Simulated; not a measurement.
## YAs (model cell, started as wurtzite): phonons and vibrational spectra

Task: relax YAs (model cell, started as wurtzite), then find its harmonic phonons.

Main program and level: unnamed code; DFT PBEsol, scalar-relativistic, plane waves, PAW; PAW set soft_1.

Most raw output is cut from this account.

The structure was built from a prototype and need not be the compound's stable phase.

### Step 1. Set-up

It takes space group P6_3mc (No. 186, hexagonal). Conventional cell: a = 4.528 Å, b = 4.528 Å, c = 7.395 Å, α = 90.00°, β = 90.00°, γ = 120.00°. Nearest to Y lie 4 As at 2.77 Å. Nearest to As lie 4 Y at 2.77 Å. Farther neighbours are not listed.

Coordinates:

```cif
data_structure
_symmetry_space_group_name_H-M 'P 1'
_symmetry_Int_Tables_number 1
_cell_length_a 4.5283
_cell_length_b 4.5283
_cell_length_c 7.3947
_cell_angle_alpha 90.000
_cell_angle_beta 90.000
_cell_angle_gamma 120.000
_cell_volume 131.32
loop_
_atom_site_label
_atom_site_type_symbol
_atom_site_fract_x
_atom_site_fract_y
_atom_site_fract_z
_atom_site_occupancy
Y1 Y 0.33333 0.66667 0.00000 1
Y2 Y 0.66667 0.33333 0.50000 1
As3 As 0.33333 0.66667 0.37500 1
As4 As 0.66667 0.33333 0.87500 1
```

### Step 2. Bringing the structure to rest, k-mesh 6×6×4, smearing width 0.02 eV

Harmonic phonons are second derivatives at a point where the forces vanish, and they are wanted at zero stress, so atoms and cell are relaxed first.

Input file input.yaml:

```yaml
crystal:
  lattice:
    - [4.52829, 0.0, 0.0]
    - [-2.26415, 3.92161, 0.0]
    - [0.0, 0.0, 7.3947]
  atoms:
    - { symbol: "Y", position: [0.333333, 0.666667, 0.0] }
    - { symbol: "Y", position: [0.666667, 0.333333, 0.5] }
    - { symbol: As, position: [0.333333, 0.666667, 0.375] }
    - { symbol: As, position: [0.666667, 0.333333, 0.875] }
kpoints:
  mp_grid: { grid: [6, 6, 4] }
hamiltonian:
  xc: pbesol
  pseudopotentials: { kind: paw, paw: { folder: soft_1 }, xc_functional: pbe }
scf:
  occupations: { method: gaussian, width: 0.02 }
output:
  forces: true
  stress: true
  eigenvalues: true
relax:
  adjacent_minimum: "off"
  f_tol: 0.005
  max_steps: 80
  cell: { stress_tol: 0.05 }
```

Started as:

```console
> dft run input.yaml --threads 4 --pin off --max-ram 10240MiB --backend cpu --events-out ev --progress --plain --runs-dir out
```

The job ended after 31 s (4 threads of Arm Neoverse V1, shared host; peak memory 0.5 GiB).

Step by step:

```
step  energy less that of the first step (eV)  largest force component (eV/Å)  pressure (GPa)  volume (Å³)
   1                                   0.0000                          0.1607           -0.69       131.32
   2                                  -0.1162                          0.1296            0.30       127.66
   3                                  -0.3200                          0.3179           -0.95       127.48
   4                                  -0.6165                          0.4000           -0.43       122.28
   5                                  -0.9834                          0.4397           -0.03       117.93
   6                                  -1.1629                          0.2171            1.40       114.96
   7                                  -1.1430                          0.0349           -2.55       121.96
   8                                  -1.1914                          0.0004           -0.14       117.20
   9                                  -1.1916                          0.0000            0.00       116.97
 10*                                  -1.1922                          0.0000            0.01       116.97
```

Relaxation steps marked * repeat the geometry before them on a plane-wave basis chosen anew for their cell, so energy and pressure can jump there. Relaxation step 7 was tried and not accepted.

Forces are held to the 12 operations that the run works with; a distortion that breaks them can't arise in this run.

```
     cell as run  before  after   change
           a (Å)   4.528  4.872   +7.6 %
           b (Å)   4.528  4.872   +7.6 %
           c (Å)   7.395  5.689  -23.1 %
volume (Å³/atom)   32.83  29.24  -10.9 %
```

The atoms that moved most (Å, as changes of fractional coordinates times the final cell):

```
atom     dx     dy      dz  length
 As4  0.000  0.000   0.356   0.356
  Y1  0.000  0.000  -0.356   0.356
  Y2  0.000  0.000  -0.356   0.356
 As3  0.000  0.000   0.356   0.356
```

The relaxed structure:

```xyz
4
Lattice="4.8723 0.0000 0.0000 -2.4361 4.2195 0.0000 0.0000 0.0000 5.6895" Properties=species:S:1:pos:R:3 pbc="T T T"
Y     0.0000    2.8130   -0.3556
Y     2.4361    1.4065    2.4891
As    0.0000    2.8130    2.4891
As    2.4361    1.4065    5.3339
```

Numbers from this step:

```yaml
pressure: 0.01157 GPa
volume_per_atom: 29.24 Å³
gap_on_the_k_mesh: 0 eV
```

In this step the volume went from 32.83 to 29.24 Å³/atom.

### Step 3. Relaxation, k-mesh 12×12×8, smearing width 0.1 eV

The relaxation is repeated from its end, on the mesh and smearing that suit the cell and gap now reached.

input.yaml, the sections that differ from step 2:

```yaml
crystal:
  lattice:
    - [4.8722556084, 3.106e-06, 0.0]
    - [-2.4361304941, 4.2194955776, 0.0]
    - [0.0, 0.0, 5.6894577587]
  atoms:
    - { symbol: "Y", position: [0.3333333333, 0.6666666667, -0.0624989946] }
    - { symbol: "Y", position: [0.6666666667, 0.3333333333, 0.4375010054] }
    - { symbol: As, position: [0.3333333333, 0.6666666667, 0.4374989946] }
    - { symbol: As, position: [0.6666666667, 0.3333333333, 0.9374989946] }
kpoints:
  mp_grid: { grid: [12, 12, 8] }
scf:
  occupations: { method: gaussian, width: 0.1 }
# hamiltonian, output, relax: as in step 2
```

Elapsed: 24 s, on 4 threads; peak memory 0.67 GiB; 86 s of CPU time.

Little changed from the start: no atom moved by 0.005 Å and no cell edge by 0.1 %.

This step gave:

```yaml
pressure: -1.35e-4 GPa
volume_per_atom: 29.23 Å³
```

In this step the volume went from 29.24 to 29.23 Å³/atom.

### Step 4. Relaxing to small forces for the phonons

Phonons need a cell at rest on their own settings, so the relaxation is repeated with tight tolerances on forces and stress on the k mesh and occupations of the first response run.

input.yaml, the sections that differ from step 3:

```yaml
crystal:
  lattice:
    - [4.872940627, 3.1065e-06, 0.0]
    - [-2.4364730037, 4.2200888209, 0.0]
    - [0.0, 0.0, 5.6852706394]
  atoms:
    - { symbol: "Y", position: [0.3333333333, 0.6666666667, -0.0625] }
    - { symbol: "Y", position: [0.6666666667, 0.3333333333, 0.4375] }
    - { symbol: As, position: [0.3333333333, 0.6666666667, 0.4375] }
    - { symbol: As, position: [0.6666666667, 0.3333333333, 0.9375] }
scf:
  occupations: { method: methfessel_paxton, width: 0.2 }
relax:
  adjacent_minimum: "off"
  f_tol: 0.001
  max_steps: 60
  cell: { stress_tol: 0.01 }
# kpoints, hamiltonian, output: as in step 3
```

Elapsed: 14 s, on 4 threads; peak memory 0.66 GiB; 50 s of CPU time.

Little changed from the start: no atom moved by 0.005 Å and no cell edge by 0.1 %.

Numbers from this step:

```
pressure : 7.24e-4 GPa
```

The forces vanish by symmetry and the pressure is 0.001 GPa, within the tolerances set. The cell now holds 29.23 Å³/atom. Within 0.01 Å the structure now has space group P6_3/mmc, not the P6_3mc of the start.

### Step 5. Modes at Γ

The zone centre comes first: it holds the modes that light can see, as far as symmetry allows. No field response is asked, since the mesh shows no gap.

input.yaml, the sections that differ from step 4:

```yaml
crystal:
  lattice:
    - [4.872940627, 3.1064e-06, 0.0]
    - [-2.4364730038, 4.2200888209, 0.0]
    - [0.0, 0.0, 5.6852706394]
  atoms:
    - { symbol: "Y", position: [0.3333333333, 0.6666666667, -0.0625] }
    - { symbol: "Y", position: [0.6666666667, 0.3333333333, 0.4375] }
    - { symbol: As, position: [0.3333333333, 0.6666666667, 0.4375] }
    - { symbol: As, position: [0.6666666667, 0.3333333333, 0.9375] }
output:
  eigenvalues: true
phonons:
  method: dfpt
# kpoints, hamiltonian, scf: as in step 4
# relax: removed
```

Wall time 2.9 min (4 threads); peak memory 3.6 GiB.

This step gave:

```
sum-rule residual before enforcement                    : 3.66e-5 eV/Å²
point group                                             : 6/mmm
highest optical mode at the zone centre (no LO-TO term) : 208.4 cm⁻¹
lowest optical zone-centre mode                         : 97.68 cm⁻¹
```

Patterns of degenerate modes are one choice out of their space. The modes at Γ (shares of kinetic energy by element, %):

```
mode  frequency (cm⁻¹)  symmetry  Y %  As %
   1               0.0  acoustic   54    46
   2               0.0  acoustic   54    46
   3               0.0  acoustic   54    46
   4              97.7       E2g   53    47
   5              97.7       E2g   53    47
   6             118.6       B1g   56    44
   7             172.6       A2u   46    54
   8             195.1       E2g   47    53
   9             195.1       E2g   47    53
  10             200.7       E1u   46    54
  11             200.7       E1u   46    54
  12             208.4       B1g   44    56
```

Displacements in mode 5 (97.7 cm⁻¹), the largest set to 1:
```
Y1   0.98  0.00  0.00
Y2  -0.98  0.00  0.00
As3 -1.00  0.00  0.00
As4  1.00  0.00  0.00
```

Displacements in mode 6 (118.6 cm⁻¹), the largest set to 1:
```
Y1   0.00  0.00 -1.00
Y2   0.00  0.00  1.00
As3  0.00  0.00 -0.97
As4  0.00  0.00  0.97
```

Before it was imposed, the acoustic sum rule was missed by 3.7e-5 eV/Å². Small misses are needed for a sound result but don't prove that mesh and cutoff are converged. The lowest optical mode is real, 97.7 cm⁻¹.

### Step 6. Phonons on a q mesh

Stability and thermal properties need the whole zone. Linear response on a 2×2×2 q mesh gives force constants as far as a supercell of that size would.

Edit input.yaml of step 5 so:

```diff
@@ -21 +21,9 @@
   method: dfpt
+  qmesh: [2, 2, 2]
+  temperatures: { t_max: 1000, t_step: 50 }
+  qpath:
+    path:
+      - [[0.0, 0.0, 0.0], [0.5, 0.0, 0.0], [0.33333333, 0.33333333, 0.0], [0.0, 0.0, 0.0], [0.0, 0.0, 0.5], [0.5, 0.0, 0.5], [0.33333333, 0.33333333, 0.5], [0.0, 0.0, 0.5]]
+      - [[0.5, 0.0, 0.5], [0.5, 0.0, 0.0]]
+      - [[0.33333333, 0.33333333, 0.5], [0.33333333, 0.33333333, 0.0]]
+    npoints: 10
```

The job ended after 10 min (4 threads; peak memory 3.1 GiB; 41 min of CPU time).

This step gave:

```yaml
sum_rule_residual_before_enforcement: 2.10e-5 eV/Å²
lowest_frequency_on_the_path: 0 cm⁻¹
highest_frequency_on_the_path_or_at_a_solved_wavevector: 213.5 cm⁻¹
mean_frequency: 149.7 cm⁻¹
debye_temperature_second_moment: 295 K
logarithmic_mean_frequency: 136.2 cm⁻¹
lowest_mode_on_the_q_mesh_acoustic_modes_at_gamma_apart: 18.47 cm⁻¹
zero_point_energy_per_atom: 27.84 meV
heat_capacity_at_300_k: 23.78 J/(mol atoms K)
vibrational_entropy_at_300_k: 36.16 J/(mol atoms K)
```

Frequencies (cm⁻¹) solved at each irreducible wavevector; negative means imaginary. Frequencies by wavevector, by row:

```
q in reciprocal lattice units  star  mode 1  mode 2  mode 3  mode 4  mode 10  mode 11  mode 12
                        0 0 0     1       0       0       0    97.7    200.7    200.7    208.4
                     0 0 -0.5     1    66.1    66.1    66.1    66.1    198.3    200.2    200.2
                     0 -0.5 0     3    18.5    74.1   100.4   103.8    198.1    203.8    204.6
                  0 -0.5 -0.5     3    74.7    74.7   130.6   130.6    195.3    205.2    205.2
```

Interpolated from a 2×2×2 q mesh. The phonon branches at the labelled points (cm⁻¹):

```
    point  branch 1  branch 2  branch 3  branch 4  branch 9  branch 10  branch 11  branch 12
        Γ         0         0         0        98       195        201        201        208
  halfway        13        47        83       101       194        196        200        208
        M        18        74       100       104       195        198        204        205
  halfway        40        78        98       114       198        203        204        206
        K        53        89        89       124       200        206        206        206
  halfway        26        53        91       106       195        198        198        208
        Γ         0         0         0        98       195        201        201        208
  halfway        35        35        87        89       196        197        200        200
        A        66        66        66        66       198        198        200        200
  halfway        70        70        98        98       197        197        208        208
        L        75        75       131       131       195        195        205        205
  halfway        86        86       128       128       198        198        203        203
        H        98        98       127       127       197        197        201        201
  halfway        76        76       102       102       198        198        207        207
        A        66        66        66        66       198        198        200        200
jump to L        75        75       131       131       195        195        205        205
  halfway        43        96       101       122       192        196        202        213
        M        18        74       100       104       195        198        204        205
jump to H        98        98       127       127       197        197        201        201
  halfway        70       109       109       118       200        204        206        206
        K        53        89        89       124       200        206        206        206
```

Tetrahedra on a 16×16×12 mesh, mean over bins of 2 cm-1. Interpolated from a 2×2×2 q mesh. Table of phonon density of states by wavenumber; read off at these points:

```
wavenumber (cm⁻¹)  phonon density of states (1/cm⁻¹/cell)
              1.0                                  2.0e-5
              7.0                                  9.6e-4
             13.0                                 0.00393
             19.0                                 0.00923
             23.0                                  0.0135
             29.0                                  0.0156
             35.0                                  0.0183
             41.0                                  0.0210
             47.0                                  0.0239
             53.0                                  0.0265
             59.0                                  0.0271
             65.0                                  0.0305
             69.0                                  0.0319
             75.0                                  0.0387
             81.0                                  0.0423
             87.0                                  0.0452
             93.0                                  0.0468
             99.0                                  0.0695
            103.0                                  0.0816
            105.0                                  0.0682
            109.0                                  0.0562
            115.0                                  0.0565
            121.0                                  0.0539
            127.0                                  0.0616
            133.0                                  0.0311
            139.0                                  0.0232
            145.0                                  0.0283
            149.0                                  0.0482
            155.0                                  0.0622
            161.0                                  0.0587
            167.0                                  0.0385
            173.0                                  0.0523
            179.0                                  0.0687
            185.0                                   0.107
            187.0                                   0.120
            191.0                                  0.0704
            195.0                                   0.230
            197.0                                   0.519
            201.0                                   0.205
            207.0                                   0.206
            213.0                                  0.0188
```

The partial phonon density of states has structure finer than the step of the table below, so its rows give means over 10 cm⁻¹, whole bins alone (the curve runs from -10 to 230 cm⁻¹). Peaks (cm⁻¹: height): As 103.1: 0.0364, 196.6: 0.173; Y 103.1: 0.0446, 196.6: 0.178.

Phonopy on the run's constants, 13x13x11 mesh, Gaussian sigma 2.0 cm-1. Interpolated from a 2×2×2 q mesh. Partial phonon density of states against wavenumber; means over each step; values in 1/cm⁻¹/cell:

```
wavenumber (cm⁻¹)       As        Y
                0   1.6e-4   1.9e-4
               10  0.00134  0.00153
               20  0.00488  0.00530
               30  0.00763  0.00825
               40  0.00998   0.0109
               50   0.0119   0.0130
               60   0.0129   0.0146
               70   0.0158   0.0185
               80   0.0184   0.0220
               90   0.0217   0.0261
              100   0.0312   0.0378
              110   0.0253   0.0337
              120   0.0201   0.0335
              130   0.0145   0.0337
              140   0.0126   0.0123
              150   0.0334   0.0165
              160   0.0344   0.0264
              170   0.0285   0.0233
              180   0.0451   0.0292
              190   0.0729   0.0522
              200    0.128    0.130
              210   0.0488   0.0497
              220   6.3e-4   7.4e-4
```

Harmonic thermodynamic functions per atom, from the density of states. Interpolated from a 2×2×2 q mesh. Thermodynamic functions, by row:

```
T (K)  F_vib (meV/atom)  S (J/mol-atom/K)  C_V (J/mol-atom/K)
    0             27.84                 0                   0
   50             27.11             4.203               7.822
  100             22.73             12.81               16.95
  200              1.72             26.75               22.44
  300            -31.17             36.16               23.78
  400            -72.38             43.08               24.28
  500              -120             48.52               24.51
  600            -172.6                53               24.64
  700            -229.6             56.81               24.72
  800            -290.2             60.11               24.77
  900            -354.1             63.03               24.81
 1000            -420.8             65.65               24.83
```

Harmonic mean-square displacement, third of the trace. Interpolated from a 2×2×2 q mesh. Mean square displacements, by row:

```
T (K)  Y1 U_eq (Å²)  Y2 U_eq (Å²)  As3 U_eq (Å²)  As4 U_eq (Å²)
    0       0.00169       0.00169         0.0019         0.0019
  100       0.00429       0.00429        0.00464        0.00464
  300       0.01174       0.01174         0.0126         0.0126
  600       0.02326       0.02326        0.02493        0.02493
```

Symmetry leaves 4 wavevectors to solve. The lowest mode among them, the acoustic zeros apart, lies at q = (0, -0.5, 0) and is real, 18.5 cm⁻¹.

### Step 7. Outcome

| Quantity | Value |
| --- | --- |
| space group after relaxation (within 0.01 Å) | P6_3/mmc |
| volume per atom | 29.2 Å³ |
| electronic character | no gap on this mesh |
| highest optical mode at the zone centre (no LO-TO term) | 208 cm⁻¹ |
| lowest optical zone-centre mode | 97.7 cm⁻¹ |
| lowest mode on the q mesh (acoustic modes at Γ apart) | 18.5 cm⁻¹ |
| highest frequency on the path or at a solved wavevector | 214 cm⁻¹ |
| zero-point energy per atom | 27.8 meV |
| heat capacity at 300 K | 23.8 J/(mol atoms K) |
| vibrational entropy at 300 K | 36.2 J/(mol atoms K) |
| Debye temperature (second moment) | 295 K |
| imaginary modes on the 2×2×2 q mesh | none |

The structure is a minimum as far as tested: no mode is imaginary at the 4 irreducible wavevectors of the 2×2×2 mesh, and the softest away from the acoustic zeros lies at 18 cm⁻¹. The optical modes at Γ span 98 to 208 cm⁻¹. The relaxed cell left the space group of the starting entry, even within 0.1 Å, so it may not be the phase that the entry, or a measurement on it, describes. With no gap, or one that is small against the smearing, the frequencies hang on the k mesh and the smearing, most of all near Kohn anomalies. The PAW files were made for PBE and serve the other functionals too. The starting cell was built on a prototype and not taken from a measurement, so the phase need not exist. These are harmonic frequencies at zero temperature: anharmonic shifts, linewidths and thermal expansion are left out.

[Logs are printed without paths, hosts, clocks, repeated set-up lines and the standing remarks that a program may print on its own settings, such as how far it seeks lower states.]

[Hosts, paths, dates, database ids (printed as entryN), source tags and the programs' standing remarks are cut or masked in the printed files.]
